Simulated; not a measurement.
**La on Os(0001): change of the work function**

How does one ordered layer of La (fcc site) change the work function of Os(0001), and what dipole does each adsorbate carry?

Program: an electronic-structure code. Level of theory: plane-wave DFT, LDA, built-in PAW. Results are calculated unless marked as measured.

This is a report of a sequence of runs, with most program output left out.

## (1) The starting structure

The cell holds 4 atoms: 4 Os. Cell: a = 2.740 Å, b = 2.740 Å, c = 24.490 Å, α = 90.0°, β = 90.0°, γ = 60.0°. Vacuum lies along c.

## (2) The clean slab

The bare slab comes first, as the zero from which every change is counted. The two lowest layers are held at bulk places and the upper ones relax. The dipole correction removes the false field that a one-sided slab makes across the periodic vacuum, so each face gets a flat vacuum level of its own.

input.yaml reads:

```yaml
crystal:
  lattice:
    - [2.74, 0.0, 0.0]
    - [1.37, 2.3729096064, 0.0]
    - [0.0, 0.0, 24.48969]
  atoms:
    - { symbol: Os, position: [0.6666666667, 0.6666666667, 0.3675015894] }
    - { symbol: Os, position: [0.0, 0.0, 0.4558338631] }
    - { symbol: Os, position: [0.6666666667, 0.6666666667, 0.5441661369] }
    - { symbol: Os, position: [0.0, 0.0, 0.6324984106] }
kpoints:
  mp_grid: { grid: [13, 13, 1] }
hamiltonian:
  xc: lda
scf:
  occupations: { method: fermi_dirac, width: 0.1 }
  convergence: { dr2_threshold: 1.0e-08 }
efield:
  axis: 3
  dipole_correction: true
  ramp_position: 0.97
  ramp_width: 0.06
relax:
  f_tol: 0.02
  max_steps: 60
  constraints: [{ sites: [0, 1] }]
output:
  write_potential: true
  write_density: true
  volumetric_format: npy
```

On the command line:

```bash
dft run input.yaml --threads 4 --pin off --max-ram 6144MiB --backend cpu --events-out ev --progress --plain --runs-dir out
```

Elapsed: 10 s, on 4 threads of Arm Neoverse V2, shared host; peak memory 0.52 GiB; 40 s of CPU time.

Step by step:

```tsv
step	energy less that of the first step (eV)	largest force component (eV/Å)
1	0.0000	1.3209
2	-0.0494	1.1101
3	-0.0847	0.0707
4	-0.0849	0.0154
```

The run keeps the 6 symmetry operations that it works with, so distortions that break them were not tested.

The atoms that moved most (Å):

```tsv
atom	dx	dy	dz	length
Os4	0.000	0.000	-0.137	0.137
Os3	0.000	0.000	-0.035	0.035
```

The relaxed structure:

```cif
data_structure
_symmetry_space_group_name_H-M 'P 1'
_symmetry_Int_Tables_number 1
_cell_length_a 2.7400
_cell_length_b 2.7400
_cell_length_c 24.4897
_cell_angle_alpha 90.000
_cell_angle_beta 90.000
_cell_angle_gamma 60.000
_cell_volume 159.23
loop_
_atom_site_label
_atom_site_type_symbol
_atom_site_fract_x
_atom_site_fract_y
_atom_site_fract_z
_atom_site_occupancy
Os1 Os 0.66667 0.66667 0.36750 1
Os2 Os 0.00000 0.00000 0.45583 1
Os3 Os 0.66667 0.66667 0.54275 1
Os4 Os 0.00000 0.00000 0.62690 1
```

Numbers from this step:

```
energy at zero smearing        : -44470.9571 eV
work function, upper face      : 5.672 eV
work function, lower face      : 5.727 eV
dipole along the normal        : 0.001974 e·Å
step between the vacuum levels : -0.05494 eV
```

Running mean over 2.16323 Å of the planar mean; the ramp of the sawtooth is left out. Table of electron's electrostatic potential energy less the Fermi level by z:

```tsv
z (Å)	electron's electrostatic potential energy less the Fermi level (eV)
3.0	5.73
3.5	5.73
4.0	5.73
4.5	5.73
5.0	5.72
5.5	5.70
6.0	5.63
6.5	5.37
7.0	4.39
7.5	1.07
8.0	-4.77
8.5	-9.93
9.0	-12.0
9.5	-12.4
10.0	-12.5
10.5	-12.7
11.0	-12.8
11.5	-13.0
12.0	-13.2
12.5	-13.3
13.0	-13.1
13.5	-13.3
14.0	-13.8
14.5	-13.7
15.0	-13.0
15.5	-11.9
16.0	-8.78
16.5	-3.03
17.0	2.32
17.5	4.76
18.0	5.42
18.5	5.61
19.0	5.65
19.5	5.67
20.0	5.67
20.5	5.67
21.0	5.67
```

The relaxation took 4 steps and lowered the energy by 0.085 eV; the largest force on the free atoms ends at 0.015 eV/Å.

The work function of the upper face is 5.67 eV.

## (3) Adsorbate added

System of this step: La/Os(0001). The cell holds 17 atoms: 16 Os and 1 La. Its edges and angles: a = 5.480 Å, b = 5.480 Å, c = 27.681 Å, α = 90.0°, β = 90.0°, γ = 60.0°. Vacuum lies along c.

The clean slab as it ended is repeated in the plane and the adsorbate is set on one face; the cell's size fixes the coverage, and the k-mesh shrinks with it to keep the sampling density about even. Adsorbate and upper layers relax, since the dipole depends on the height.

input.yaml reads:

```yaml
crystal:
  lattice:
    - [5.48, 0.0, 0.0]
    - [2.74, 4.7458192128, 0.0]
    - [0.0, 0.0, 27.6812717965]
  atoms:
    - { symbol: Os, position: [0.3333333333, 0.3333333333, 0.3251295701] }
    - { symbol: Os, position: [0.0, 0.0, 0.4032773524] }
    - { symbol: Os, position: [0.3333333333, 0.3333333333, 0.4801690324] }
    - { symbol: Os, position: [0.0, 0.0, 0.5546187291] }
    - { symbol: Os, position: [0.3333333333, 0.8333333333, 0.3251295701] }
    - { symbol: Os, position: [0.0, 0.5, 0.4032773524] }
    - { symbol: Os, position: [0.3333333333, 0.8333333333, 0.4801690324] }
    - { symbol: Os, position: [0.0, 0.5, 0.5546187291] }
    - { symbol: Os, position: [0.8333333333, 0.3333333333, 0.3251295701] }
    - { symbol: Os, position: [0.5, 0.0, 0.4032773524] }
    - { symbol: Os, position: [0.8333333333, 0.3333333333, 0.4801690324] }
    - { symbol: Os, position: [0.5, 0.0, 0.5546187291] }
    - { symbol: Os, position: [0.8333333333, 0.8333333333, 0.3251295701] }
    - { symbol: Os, position: [0.5, 0.5, 0.4032773524] }
    - { symbol: Os, position: [0.8333333333, 0.8333333333, 0.4801690324] }
    - { symbol: Os, position: [0.5, 0.5, 0.5546187291] }
    - { symbol: La, position: [0.1666666667, 0.1666666667, 0.6748704299] }
kpoints:
  mp_grid: { grid: [7, 7, 1] }
hamiltonian:
  xc: lda
scf:
  occupations: { method: fermi_dirac, width: 0.1 }
  convergence: { dr2_threshold: 1.0e-08 }
efield:
  axis: 3
  dipole_correction: true
  ramp_position: 0.97
  ramp_width: 0.06
relax:
  f_tol: 0.02
  max_steps: 60
  constraints: [{ sites: [0, 1, 4, 5, 8, 9, 12, 13] }]
output:
  bader: true
  dos: { projected: true, e_range: [-8, 4] }
  write_potential: true
  write_density: true
  volumetric_format: npy
  elf: true
```

It took 4.8 min on 4 threads; peak memory 2.8 GiB.

The steps of the relaxation:

```tsv
step	energy less that of the first step (eV)	largest force component (eV/Å)
1	0.0000	2.5364
2	-0.6104	2.8487
3	-1.2112	2.9886
4	-1.8051	2.7813
5	-2.2920	1.7180
6	-2.5193	0.2845
7	-2.5429	0.2617
8	-2.5523	0.0213
9	-2.5523	0.0065
```

Forces are held to the 6 operations that the run works with; a distortion that breaks them can't arise in this run.

The atoms that moved most (Å):

```tsv
atom	dx	dy	dz	length
La17	0.000	0.000	-1.047	1.047
Os15	0.000	0.000	-0.072	0.072
Os4	-0.050	-0.029	0.022	0.062
Os8	0.000	0.057	0.022	0.062
Os12	0.050	-0.029	0.022	0.062
Os16	0.000	0.000	0.055	0.055
Os7	0.000	-0.009	-0.002	0.009
Os3	0.008	0.004	-0.002	0.009
```

This step gave:

| Item | Value |
| --- | --- |
| energy at zero smearing | -183962.0075 eV |
| work function, upper face | 2.382 eV |
| work function, lower face | 5.706 eV |
| dipole along the normal | 0.4777 e·Å |
| step between the vacuum levels | -3.324 eV |

Running mean over 2.16323 Å of the planar mean; the ramp of the sawtooth is left out. Electron's electrostatic potential energy less the Fermi level against z:

```tsv
z (Å)	electron's electrostatic potential energy less the Fermi level (eV)
3.5	5.71
4.0	5.71
4.5	5.70
5.0	5.70
5.5	5.68
6.0	5.61
6.5	5.35
7.0	4.37
7.5	1.05
8.0	-4.81
8.5	-10.0
9.0	-12.0
9.5	-12.4
10.0	-12.6
10.5	-12.7
11.0	-12.9
11.5	-13.1
12.0	-13.4
12.5	-13.4
13.0	-13.1
13.5	-13.0
14.0	-13.3
14.5	-13.2
15.0	-12.8
15.5	-12.2
16.0	-10.3
16.5	-6.50
17.0	-3.19
17.5	-2.26
18.0	-2.10
18.5	-1.18
19.0	0.200
19.5	1.44
20.0	2.00
20.5	2.22
21.0	2.31
21.5	2.35
22.0	2.37
22.5	2.38
23.0	2.38
23.5	2.38
24.0	2.38
24.5	2.38
```

The density of states has structure finer than the step of the table below, so its rows give means over 0.25 eV, whole bins alone (the curve runs from -8 to 1.71 eV). Peaks (eV: height): -7.040: 37.9, -4.600: 34.6, -3.190: 46.7, -2.620: 34.7, -2.500: 35.3, -2.410: 41.1, 1.410: 36.0.

The density of states by energy, zero at the Fermi level; means over each step:

energy (eV), density of states (states/eV a cell) and a bar:
```
    -7.75        2.1 
    -7.50        9.0 #######
    -7.25        9.8 ########
    -7.00       13.7 ###########
    -6.75       13.9 ############
    -6.50       14.3 ############
    -6.25       13.4 ###########
    -6.00       16.7 ##############
    -5.75       12.6 ##########
    -5.50        9.2 #######
    -5.25       13.6 ###########
    -5.00       17.8 ###############
    -4.75       17.2 ###############
    -4.50       17.7 ###############
    -4.25       13.3 ###########
    -4.00        6.6 ####
    -3.75       15.7 #############
    -3.50       20.9 ###################
    -3.25       25.8 #######################
    -3.00       19.4 #################
    -2.75       21.3 ###################
    -2.50       32.6 ##############################
    -2.25       26.5 ########################
    -2.00       20.8 ##################
    -1.75       21.4 ###################
    -1.50       16.0 ##############
    -1.25       12.6 ##########
    -1.00       11.5 #########
    -0.75       20.4 ##################
    -0.50       17.3 ###############
    -0.25       13.3 ###########
     0.00       13.4 ###########
     0.25       14.6 ############
     0.50       15.9 ##############
     0.75       14.1 ############
     1.00       13.7 ###########
     1.25       20.0 ##################
     1.50       28.4 ##########################
```

Projected DOS per atom over height of the atomic layer and energy from the Fermi level. Layers: Os4 Os4 Os4 Os4 La from below.

Ten even steps from '_' (0.0 states/eV) to '@' (6.2 states/eV), each cell a mean:
```
::::::..@@
........--
....__..::
..____..::
..__......
::__......
..____....
..........
--....::__
--::::--..
......::__
::::::::__
........__
........__
........__
........__
__....____
........__
__..::____
__....____
__....____
__________
```
Columns: height of the atomic layer (Å) from 9 to 17.6; rows upwards: energy from the Fermi level (eV) from -7.96 to 1.65.

Valence density in the ca plane at fractional y = 0.000, with atoms of Os within 0.2 Å of it. It is the smooth field of the valence electrons, not physical close to the nuclei.

Values in e/Å³, 8 rows by 16 columns, each cell a mean:
```
0.4 0.5 4.0 2.7 0.5 0.4 3.4 3.9 0.2 0.0 0.0 0.0 0.0 0.0 0.0 0.0
1.2 0.6 0.6 0.5 1.0 0.8 0.6 0.6 0.1 0.0 0.0 0.0 0.0 0.0 0.0 0.0
0.9 0.6 1.1 0.8 0.8 0.7 1.0 1.2 0.1 0.0 0.0 0.0 0.0 0.0 0.0 0.0
0.4 0.5 5.1 3.5 0.4 0.4 4.1 4.8 0.3 0.0 0.0 0.0 0.0 0.0 0.0 0.0
0.4 0.5 4.0 2.7 0.4 0.5 2.8 3.3 0.4 0.3 0.1 0.0 0.0 0.0 0.0 0.0
1.1 0.6 0.6 0.5 0.9 0.8 0.5 0.5 0.6 1.0 0.2 0.0 0.0 0.0 0.0 0.0
0.9 0.6 1.1 0.8 0.7 0.7 0.8 0.9 0.5 0.8 0.2 0.0 0.0 0.0 0.0 0.0
0.4 0.5 5.1 3.5 0.4 0.4 3.8 4.4 0.3 0.2 0.0 0.0 0.0 0.0 0.0 0.0
```
Columns run along c (16.0 Å, from fractional 0.31 to 0.89 of the cell), rows up along a (5.5 Å). Atoms in or near the plane, at fractional coordinates: Os at (0.40, 0.00), Os at (0.56, 0.99), Os at (0.40, 0.50), Os at (0.56, 0.51).

ELF in the ca plane at fractional y = 0.000, with atoms of Os within 0.2 Å of it. It is the smooth field of the valence electrons, not physical close to the nuclei.

Ten even steps from '0' (0.00) to '9' (0.86), each cell a mean:
```
44333476763333333675753431000000000000000000
33334356643433333467632331000000000000000000
34433333334334333334433332100000000000000000
35533334443345423344443332100000000000000000
34433333334334333334433332100000000000000000
33334357643433333467632331000000000000000000
44333476763333333675753421000000000000000000
44433475573333333664764421110001100000000000
43333367763433343477754345542111110000000000
33333335433333334344333479974211111000000000
35433333333335423333432589996321111000000000
35433333333335423333333589996321111000000000
33333335533333334344433478974211111000000000
43333367763433343477754345542111110000000000
44433474573333333664764421110001100000000000
```
Columns run along c (16.0 Å, from fractional 0.31 to 0.89 of the cell), rows up along a (5.5 Å). Atoms in or near the plane, at fractional coordinates: Os at (0.40, 0.00), Os at (0.56, 0.99), Os at (0.40, 0.50), Os at (0.56, 0.51).

Electrostatic potential energy in the ca plane at fractional y = 0.000, with atoms of Os within 0.2 Å of it. With pseudopotentials it is smooth inside the atoms' cores, unlike the true potential.

Ten even steps from '0' (-51 eV) to '9' (10 eV), each cell a mean:
```
99998510026899997300048999999999999999999999
87788742258887888621369999999999999999999999
75578887788865688876789999999999999999999999
64468998899754579988899999999999999999999999
75578876788865688866789999999999999999999999
87788742258887888521369999999999999999999999
99998510026899997300048999999999999999999999
99998500016899997300048999999999999999999999
98898620037988898510268887889999999999999999
86688864578876788865688865678999999999999999
64468988889864579988998743468999999999999999
64468988889864579988898743468999999999999999
86688864468876788865688865678999999999999999
98898620037988898510268887889999999999999999
99998500016899997300048999999999999999999999
```
Columns run along c (16.0 Å, from fractional 0.31 to 0.89 of the cell; values clipped at the 3rd and 97th percentile), rows up along a (5.5 Å). Atoms in or near the plane, at fractional coordinates: Os at (0.40, 0.00), Os at (0.56, 0.99), Os at (0.40, 0.50), Os at (0.56, 0.51).

The relaxation took 9 steps and lowered the energy by 2.6 eV; the largest force on the free atoms ends at 0.0065 eV/Å.

By hand: a sheet of dipoles makes a step −p/(ε₀A) in the electron's potential. With e/ε₀ = 180.95 V·Å, p = 0.4777 e·Å and A = 26.01 Å², that is −180.95 × (0.4777) / 26.01 = -3.324 eV, and the two vacuum levels of the run differ by -3.324 eV.

The covered face has 2.38 eV, -3.29 eV against the clean one; the bare back face has moved by -0.02 eV, a measure of how thin the slab is.

## (4) Work function against coverage

This step: plane-wave DFT, LDA, built-in PAW; work function against coverage.

The runs are now put side by side.

This step gave:

- work function of the clean face: 5.672 eV
- largest change of the work function: -3.290 eV

The work function of the covered face by coverage:

```tsv
coverage (adsorbates/nm²)	work function of the covered face (eV)
0.00	5.67
3.85	2.38
```

The dipole per adsorbate comes from the change of the cell's dipole. Coverage, by row:

```tsv
coverage (1/nm²)	coverage (ML)	work function (eV)	change (eV)	dipole per adsorbate, positive end outwards (debye)	mean height of the added atoms over the highest substrate atom (Å)
3.845	0.25	2.382	-3.29	2.257	2.227
```

## (5) The slab at 0.25 ML, atoms frozen

This step: plane-wave DFT, LDA, built-in PAW.

To see where the charge goes, the covered slab, the bare substrate and the adsorbate layer are each run at the same frozen positions and on the same grid.

input.yaml reads:

```yaml
crystal:
  lattice:
    - [5.48, 0.0, 0.0]
    - [2.74, 4.7458192128, 0.0]
    - [0.0, 0.0, 27.6812717965]
  atoms:
    - { symbol: Os, position: [0.3333333333, 0.3333333333, 0.3251295701] }
    - { symbol: Os, position: [0.0, 0.0, 0.4032773524] }
    - { symbol: Os, position: [0.3342576416, 0.3342576416, 0.4801068608] }
    - { symbol: Os, position: [-0.0060556671, -0.0060556671, 0.5554218804] }
    - { symbol: Os, position: [0.3333333333, 0.8333333333, 0.3251295701] }
    - { symbol: Os, position: [0.0, 0.5, 0.4032773524] }
    - { symbol: Os, position: [0.3342576416, 0.8314847168, 0.4801068608] }
    - { symbol: Os, position: [-0.0060556671, 0.5121113342, 0.5554218804] }
    - { symbol: Os, position: [0.8333333333, 0.3333333333, 0.3251295701] }
    - { symbol: Os, position: [0.5, 0.0, 0.4032773524] }
    - { symbol: Os, position: [0.8314847168, 0.3342576416, 0.4801068608] }
    - { symbol: Os, position: [0.5121113342, -0.0060556671, 0.5554218804] }
    - { symbol: Os, position: [0.8333333333, 0.8333333333, 0.3251295701] }
    - { symbol: Os, position: [0.5, 0.5, 0.4032773524] }
    - { symbol: Os, position: [0.8333333333, 0.8333333333, 0.4775710977] }
    - { symbol: Os, position: [0.5, 0.5, 0.5565909891] }
    - { symbol: La, position: [0.1666666667, 0.1666666667, 0.6370431887] }
kpoints:
  mp_grid: { grid: [7, 7, 1] }
hamiltonian:
  xc: lda
scf:
  occupations: { method: fermi_dirac, width: 0.1 }
  convergence: { dr2_threshold: 1.0e-08 }
efield:
  axis: 3
  dipole_correction: true
  ramp_position: 0.97
  ramp_width: 0.06
output:
  write_potential: true
  write_density: true
  volumetric_format: npy
```

Wall time 38 s (4 threads); peak memory 2.7 GiB.

The work function of the upper face is 2.38 eV.

## (6) The substrate of the 0.25 ML cell alone

System of this step: La/Os(0001), substrate alone, atoms held. The cell holds 16 atoms: 16 Os. Cell: a = 5.480 Å, b = 5.480 Å, c = 27.681 Å, α = 90.0°, β = 90.0°, γ = 60.0°. Vacuum lies along c.

The second part, atoms unmoved.

Edit input.yaml of step 5 so:

```diff
@@ -22,3 +22,2 @@
     - { symbol: Os, position: [0.5, 0.5, 0.5565909891] }
-    - { symbol: La, position: [0.1666666667, 0.1666666667, 0.6370431887] }
 kpoints:
```

It took 32 s on 4 threads; peak memory 2.5 GiB; 2 min of CPU time.

Numbers from this step:

```
energy at zero smearing        : -177883.7738 eV
work function, upper face      : 5.703 eV
work function, lower face      : 5.732 eV
dipole along the normal        : 0.004147 e·Å
step between the vacuum levels : -0.02885 eV
```

The work function of the upper face is 5.70 eV.

## (7) The adsorbate layer of the 0.25 ML cell alone

System of this step: La/Os(0001), adsorbate layer alone, atoms held. The cell holds 1 atom: 1 La. Its edges and angles: a = 5.480 Å, b = 5.480 Å, c = 27.681 Å, α = 90.0°, β = 90.0°, γ = 60.0°. Vacuum lies along c.

The third part; a free layer of atoms may carry a moment, so spin is on.

input.yaml, the sections that differ from step 6:

```yaml
crystal:
  lattice:
    - [5.48, 0.0, 0.0]
    - [2.74, 4.7458192128, 0.0]
    - [0.0, 0.0, 27.6812717965]
  atoms:
    - { symbol: La, position: [0.1666666667, 0.1666666667, 0.6370431887], spin: 1.0 }
magnetization:
  spin_polarized: true
# kpoints, hamiltonian, scf, efield, output: as in step 6
```

Elapsed: 14 s, on 4 threads; peak memory 1 GiB.

Numbers from this step:

```
energy at zero smearing   : -6072.1315 eV
total moment              : 1.096 μB
site moments              : 0.9106 μB
work function, upper face : 3.118 eV
dipole along the normal   : -4.98e-6 e·Å
```

Site moment by atom:

```tsv
atom	site moment (μB)
La1	0.911
```

The free layer carries a moment of 1.1 μB a cell.

## (8) Where the charge went at 0.25 ML

This step: plane-wave DFT, LDA, built-in PAW; density difference on adsorption.

The densities of the parts are taken from that of the whole and averaged over planes; the first moment of what is left gives the step in the potential.

This step gave:

- largest charge moved: 0.01474 e/Å²
- potential step from the moved charge: -3.295 eV

(Continued in part 2 of 2.)

[Logs are printed without paths, hosts, clocks, repeated set-up lines and the standing remarks that a program may print on its own settings, such as how far it seeks lower states.]

[Hosts, paths, dates, database ids (printed as entryN), source tags and the programs' standing remarks are cut or masked in the printed files.]

[Maps of the electrostatic potential energy from the program leave out the sawtooth potential of an applied field or a dipole correction, so their vacuum need not be flat; planar profiles and work functions include it.]

[The density of states shown here was stored with 400 of the rows of the run's finer table, so its peaks can read low, often by over a quarter, or be missed, and its means over a window can be off by a tenth or more.]
